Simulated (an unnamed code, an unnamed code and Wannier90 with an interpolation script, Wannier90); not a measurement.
# Settings in Wannier-interpolated G0W0: ZnSe (Stilleite)

Wanted: errors and cost of interpolated bands of ZnSe (Stilleite) under coarser or faulty settings.

Calculated with Wannier90 4.0.3; maximally localised Wannier functions from the overlaps of LDA states (plane waves, PAW).

## 1. The starting structure

The structure is cubic, space group F-43m (No. 216). The conventional cell has a = 5.668 Å, b = 5.668 Å, c = 5.668 Å, α = 90.00°, β = 90.00°, γ = 90.00°. Nearest to Zn lie 4 Se at 2.45 Å. Nearest to Se lie 4 Zn at 2.45 Å. Farther neighbours and most contacts between anions are not listed.

Coordinates:

```cif
data_structure
_symmetry_space_group_name_H-M 'F-43m'
_symmetry_Int_Tables_number 216
_cell_length_a 5.6676
_cell_length_b 5.6676
_cell_length_c 5.6676
_cell_angle_alpha 90.000
_cell_angle_beta 90.000
_cell_angle_gamma 90.000
_cell_volume 182.05
loop_
_atom_site_label
_atom_site_type_symbol
_atom_site_symmetry_multiplicity
_atom_site_Wyckoff_symbol
_atom_site_fract_x
_atom_site_fract_y
_atom_site_fract_z
_atom_site_occupancy
Zn1 Zn 4 a 0.00000 0.00000 0.00000 1
Se1 Se 4 c 0.25000 0.25000 0.25000 1
```

The cell and positions come from the Crystallography Open Database and are kept as given unless a step says otherwise.

## 2. Wannier model on 16×16×16, by Wannier90

Localised functions give a small Hamiltonian that interpolates between mesh points at no cost.

Input file w.win:

```
num_iter = 1200
conv_tol = 1.0e-8
conv_window = 5
dis_num_iter = 4000
dis_conv_tol = 1.0e-8
dis_mix_ratio = 0.7
write_hr = true
use_ws_distance = false
num_print_cycles = 50
! dft wannier90 interface
! projections by site (counted from 0) and shell: 1 4P, 0 4S
! states of the run's bands (counted from 1): 1-19
num_bands = 19
num_wann  = 4
dis_win_min = 1.02
dis_win_max = 16.61
dis_froz_min = 1.02
dis_froz_max = 7.99
guiding_centres = true

begin unit_cell_cart
Ang
                      0.0                   2.8338                   2.8338
                   2.8338                      0.0                   2.8338
                   2.8338                   2.8338                      0.0
end unit_cell_cart

begin atoms_frac
Zn                       0.0                      0.0                      0.0
Se                      0.75                     0.75                     0.75
end atoms_frac

mp_grid = 16 16 16

[... the mesh's points ...]
```

On the command line:

```console
> OMP_NUM_THREADS=1 mpirun -n 8 wannier90.x w > wannier90.x.log
```

Numbers of over 12 decimals in the logs are rounded to 6 here.

The log of the run:

```text
TEM
                                    ------

                              Lattice Vectors (Ang)
                    a_1     0.000000   2.833800   2.833800
                    a_2     2.833800   0.000000   2.833800
                    a_3     2.833800   2.833800   0.000000

                   Unit Cell Volume:      45.51322  (Ang^3)

                        Reciprocal-Space Vectors (Ang^-1)
                    b_1    -1.108615   1.108615   1.108615
                    b_2     1.108615  -1.108615   1.108615
                    b_3     1.108615   1.108615  -1.108615

 *----------------------------------------------------------------------------*
 |   Site       Fractional Coordinate          Cartesian Coordinate (Ang)     |
 +----------------------------------------------------------------------------+
 | zn   1   0.00000   0.00000   0.00000   |    0.00000   0.00000   0.00000    |
 | se   1   0.75000   0.75000   0.75000   |    4.25070   4.25070   4.25070    |
 *----------------------------------------------------------------------------*
                                ------------
                                K-POINT GRID
                                ------------

             Grid size = 16 x 16 x 16      Total points = 4096

 *---------------------------------- MAIN ------------------------------------*
 |  Number of Wannier Functions               :                 4             |
 |  Number of Objective Wannier Functions     :                 4             |
 |  Number of input Bloch states              :                19             |
 |  Output verbosity (1=low, 5=high)          :                 1             |
 |  Timing Level (1=low, 5=high)              :                 1             |
 |  Optimisation (0=memory, 3=speed)          :                 3             |
 |  Length Unit                               :               Ang             |
 |  Post-processing setup (write *.nnkp)      :                 F             |
 |  Using Gamma-only branch of algorithms     :                 F             |
 *----------------------------------------------------------------------------*
 *------------------------------- WANNIERISE ---------------------------------*
 |  Total number of iterations                :              1200             |
 |  Number of CG steps before reset           :                 5             |
 |  Trial step length for line search         :             2.000             |
 |  Convergence tolerence                     :         0.100E-07             |
 |  Convergence window                        :                 5             |
 |  Iterations between writing output         :                50             |
 |  Iterations between backing up to disk     :               100             |
 |  Write r^2_nm to file                      :                 F             |
[...]
+--------------------------------------------------------------------+<-- CONV

 ------------------------------------------------------------------------------
 Initial State
  WF centre and spread    1  (  4.250700,  4.250700,  4.250700 )     3.09497340
  WF centre and spread    2  (  4.250700,  4.250700,  4.250700 )     3.09497340
  WF centre and spread    3  (  4.250700,  4.250700,  4.250700 )     3.09497340
[...]
Sum of centres and spreads ( 12.752100, 12.752100, 12.752100 )    12.82125803

      0     0.128E+02     0.0000000000       12.8212580277       3.77  <-- CONV
        O_D=      0.1114559 O_OD=      0.3531125 O_TOT=     12.8212580 <-- SPRD
 ------------------------------------------------------------------------------
 Cycle:      1
[...]
Sum of centres and spreads ( 12.752100, 12.752100, 12.752100 )    12.80292486

      1    -0.183E-01     0.0409224198       12.8029248640       3.80  <-- CONV
        O_D=      0.1050228 O_OD=      0.3412124 O_TOT=     12.8029249 <-- SPRD
 Delta: O_D= -0.6433107E-02 O_OD= -0.1190006E-01 O_TOT= -0.1833316E-01 <-- DLTA
 ------------------------------------------------------------------------------
 Cycle:     50
[...]
Sum of centres and spreads ( 12.752100, 12.752100, 12.752100 )    12.76838675

     50    -0.750E-06     0.0003565298       12.7683867475       4.80  <-- CONV
        O_D=      0.1017784 O_OD=      0.3099187 O_TOT=     12.7683867 <-- SPRD
 Delta: O_D= -0.2443271E-07 O_OD= -0.7259466E-06 O_TOT= -0.7503793E-06 <-- DLTA
 ------------------------------------------------------------------------------

             <<<     Delta < 1.000E-08  over  5 iterations     >>>
             <<< Wannierisation convergence criteria satisfied >>>

 Final State
[...]
WF centre and spread    3  (  4.250700,  4.250700,  4.250700 )     3.06079247
  WF centre and spread    4  (  0.000000, -0.000000,  0.000000 )     3.58600699
  Sum of centres and spreads ( 12.752100, 12.752100, 12.752100 )    12.76838441

         Spreads (Ang^2)       Omega I      =    12.356689613
        ================       Omega D      =     0.101778310
                               Omega OD     =     0.309916485
    Final Spread (Ang^2)       Omega Total  =    12.768384408
 ------------------------------------------------------------------------------

 Writing checkpoint file w.chk... done

 *---------------------------------------------------------------------------*
 |                               PLOTTING                                    |
 *---------------------------------------------------------------------------*

 All done: wannier90 exiting
```

Numbers from this step:

```yaml
gauge_invariant_spread: 12.36 Å²
diagonal_spread: 0.1018 Å²
off_diagonal_spread: 0.3099 Å²
total_spread: 12.77 Å²
disentanglement_steps: 339
r_m_s_interpolation_error: 1.70e-4 eV
r_m_s_error_near_the_gap: 2.13e-4 eV
```

Near the gap the model misses directly solved bands by 0.2 meV r.m.s. and by 1 meV at most in the window tested. This tests the starting bands, not the corrections carried with them.

## 3. Wannier model on 16×16×16, by the program's own minimiser

This step: maximally localised Wannier functions, LDA, plane waves, PAW.

Input file input.yaml:

```yaml
crystal:
  lattice:
    - [0.0, 2.8338, 2.8338]
    - [2.8338, 0.0, 2.8338]
    - [2.8338, 2.8338, 0.0]
  atoms:
    - { symbol: Zn, position: [0.0, 0.0, 0.0] }
    - { symbol: Se, position: [0.75, 0.75, 0.75] }
kpoints:
  mp_grid: { grid: [8, 8, 8] }
hamiltonian:
  xc: lda
scf:
  occupations: { method: fixed }
  n_extra_bands: 30
output:
  wannier:
    kmesh: [16, 16, 16]
    projections: [{ species: Se, l: p, shell: 4 }, { species: Zn, l: s, shell: 4 }]
    minimise: true
    write_hr: true
    seedname: w
    conv_tol: 1.0e-06
    max_iter: 20000
    stability_check: false
    disentanglement:
      window: [1.02, 16.61]
      frozen_window: [1.02, 7.99]
      conv_tol: 1.0e-08
```

On the command line:

```console
> dft run input.yaml --threads 12 --pin off --max-ram 22118MiB --backend cpu --events-out ev --progress --plain --runs-dir out
```

The log of the run:

```text
scf.n_extra_bands = 30 over 14 filled bands (N_el = 28.0): the run solves 44 bands
Engine: dft, aarch64-unknown-linux-gnu
Pseudopotentials: kind: paw
Pseudopotential: Zn, paw, valence charge 12, recommended cutoff 420 eV (normal), Zn.paw
Pseudopotential: Se, paw, valence charge 16, recommended cutoff 420 eV (normal), Se.paw
Functional definition: SPW92
  exchange = slater_x
  correlation = pw_c
Crystal: 2 atoms, lattice volume = 45.513 Å³
Basis set: ecut = 420 eV, 893 PW (Γ)
Bands: 44, of which v1, the nominal top of the filled ones, is band 14 counted from 1 (13 counted from 0)
Symmetry: 24 space group operations
Space group: F-43m (ITA 216), of the structure as read, at distance tolerance 3.6e-5 Å
k-points: 29 of 512 (time reversal used)
Non-local potential: Zn, projectors of the file, l = 0: 2, l = 1: 2, l = 2: 3, l = 3: 1
Non-local potential: Se, projectors of the file, l = 0: 2, l = 1: 2, l = 2: 3, l = 3: 1
PAW form: soft (Blöchl's): semilocal exchange-correlation on the pseudo side does not see the compensation charge
PAW frozen core: Zn, regenerated for the run's functional, and the local potential with it (the file was generated under x = pbe(κ = 0.804, μ = 0.219515), c = pbe(β = 0.066725))
PAW frozen core: Se, regenerated for the run's functional, and the local potential with it (the file was generated under x = pbe(κ = 0.804, μ = 0.219515), c = pbe(β = 0.066725))
PAW one-centre angular grid: Zn, 590 points (default); XC on 64 Gauss nodes
PAW one-centre angular grid: Se, 590 points (default); XC on 64 Gauss nodes
[...]
SCF 1 converged in 6 iterations: F = -8630.823861 eV  dr2 = 6.69e-9
[...]
NSCF: frozen V_eff on 148 k-points
the Wannier pass solved 148 of the 4096 points of its mesh, and has the states at the others by symmetry: states obtained by the crystal's operations at points that were solved too leave a residual of 5.21e-13 eV (read by the count's bands and the next), within 5.56e-6 eV
SCF converged after 6 iterations
Free energy (F): -8630.823861 eV
Harris-Foulkes:  -8630.823861 eV  (|F-HF|=4.48e-9)
Internal energy: -8630.823861 eV  (E = F + TS)
E sigma→0 (E₀):  -8630.823861 eV
Fermi energy:    6.453841 eV
--- Per-component energies (eV) ---
  E_band       = -394.139423
  E_kinetic    = 250.781354
  E_local      = -4403.701289  (includes V_loc(G=0)·N_el)
  E_nonlocal   = 27.811176
  E_hartree    = 2033.933749
  E_xc         = -238.921500
  E_vxc        = -151.798119  (∫ρ·V_xc dr)
  E_paw        = -3583.558111  (= ΣΔE_a)
  E_vpaw       = -185.104256  (= ΣTr[D̂ρ^β])
  E_aug_tail   = -0.000897  (compensation charges beyond the density's cutoff)
  E_ewald      = -2720.942845
  E_core_change = 3.774504  (= ΣΔE_core)
  E_smearing   = -0.000000  (= −TS)
  E_closure    = 0.000000  (closes the sum)
  Σ components = -8630.823861   (vs F -8630.823861, Δ=0.00e0)
--- Band table (eV; the first three rows and the last of 29) ---
  k-point 0: bands = [... 10 lower, 0.1559, 6.4538, 6.4538, 6.4538, 7.4856, 12.1702, 12.1702, 12.1702, ... 26 higher]
  k-point 1: bands = [... 10 lower, 0.1545, 5.0707, 6.3003, 6.3003, 8.5333, 12.0802, 12.4244, 12.4244, ... 26 higher]
  k-point 2: bands = [... 10 lower, 0.1559, 3.3368, 5.9731, 5.9731, 9.0120, 12.8032, 12.8032, 12.8548, ... 26 higher]
  k-point 28: bands = [... 10 lower, 0.4568, 1.7071, 3.6551, 3.7583, 11.8004, 11.8981, 13.2622, 14.0196, ... 26 higher]
Wannier search: line search 1 of at most 20000: gauge-dependent spread (as the search counts it) 0.4466622 Å², largest recent change 1.8e-2 Å² against conv_tol 1.0e-6 Å², 0 stops escaped
```

Elapsed: 16 s, on 12 threads; peak memory 3.5 GiB; 73 s of CPU time.

This step gave:

```yaml
gauge_invariant_spread: 12.36 Å²
diagonal_spread: 0.1019 Å²
off_diagonal_spread: 0.3102 Å²
total_spread: 12.77 Å²
least_projectability: 0.3892
localisation_steps: 52
disentanglement_steps: 308
r_m_s_interpolation_error: 1.68e-4 eV
r_m_s_error_near_the_gap: 2.14e-4 eV
```

Near the gap the model misses directly solved bands by 0.2 meV r.m.s. and by 1 meV at most in the window tested. This tests the starting bands, not the corrections carried with them.

Frozen up to 1.53 eV; above it the model need not follow the bands. Electronic bands along the path, in eV, zero at the valence-band top; v1 is the highest filled band, c1 the lowest empty one:

```
    point     v3     v2     v1    c1
        Γ   0.00   0.00   0.00  1.03
  halfway  -2.96  -1.26  -1.26  3.90
        X  -4.83  -2.20  -2.20  3.33
  halfway  -4.81  -2.59  -2.10  4.00
        U  -4.78  -3.13  -1.81  4.75
jump to K  -4.78  -3.13  -1.81  4.75
  halfway  -3.41  -1.77  -0.50  3.86
        Γ   0.00   0.00   0.00  1.03
  halfway  -3.12  -0.48  -0.48  2.94
        L  -5.29  -0.87  -0.87  2.66
  halfway  -4.95  -2.45  -1.48  4.54
        W  -4.75  -2.80  -2.70  5.44
  halfway  -4.79  -2.51  -2.46  4.50
        X  -4.83  -2.20  -2.20  3.33
```

The same for Kohn-Sham, solved directly:

```
point     v3     v2     v1    c1
    Γ   0.00   0.00   0.00  1.03
    X  -4.83  -2.20  -2.20  2.81
    U  -4.78  -3.13  -1.81  3.43
    K  -4.78  -3.13  -1.81  3.43
    Γ   0.00   0.00   0.00  1.03
    L  -5.29  -0.87  -0.87  2.35
    W  -4.75  -2.80  -2.70  5.35
    X  -4.83  -2.20  -2.20  2.81
```

The first set of electronic bands as a text plot (rows in eV):

```
    5.2 |                                               +++++
    4.8 |                ++++++                        +     +
    4.3 |               +      +                     ++       +
    3.9 |      +++++   +        +                              +
    3.4 |    ++     +++          +                  +           +
    3.0 |   +                     ++        ++++  ++
    2.5 |                                 ++    ++
    2.1 |  +                        +    +
    1.6 | +                          +
    1.2 |+                            +++
    0.7 |
    0.3 |
   -0.1 |***                     ***********
   -0.6 | * *                  ** ** *  *   ****
   -1.0 |  * ***             **  *       *      *****
   -1.5 |       *          **       *              ****
   -1.9 |   *    ****  ****     * **      *          * **
   -2.4 |    **      ***       *           *          *  *  *****
   -2.8 |      *        **  ***  *                     ******
   -3.3 |                 **    *           *
   -3.7 |       *              *             *
   -4.2 |        *           **               *
   -4.6 |         ***********                  *        *********
   -5.1 |                                       ********
         Γ           X  U|K            Γ         L        W     X
```

[end of part 1 of 2]

[Paths, hosts, dates, memory and timing lines, banners, echoed tables and standing remarks are left out of the program output.]

[Logs are printed without paths, hosts, clocks, repeated set-up lines and the standing remarks that a program may print on its own settings, such as how far it seeks lower states.]

[Runs of the session that timed out or met a known fault of the program may be left out.]

[Hosts, paths, dates, database ids (printed as entryN), source tags and the programs' standing remarks are cut or masked in the printed files.]
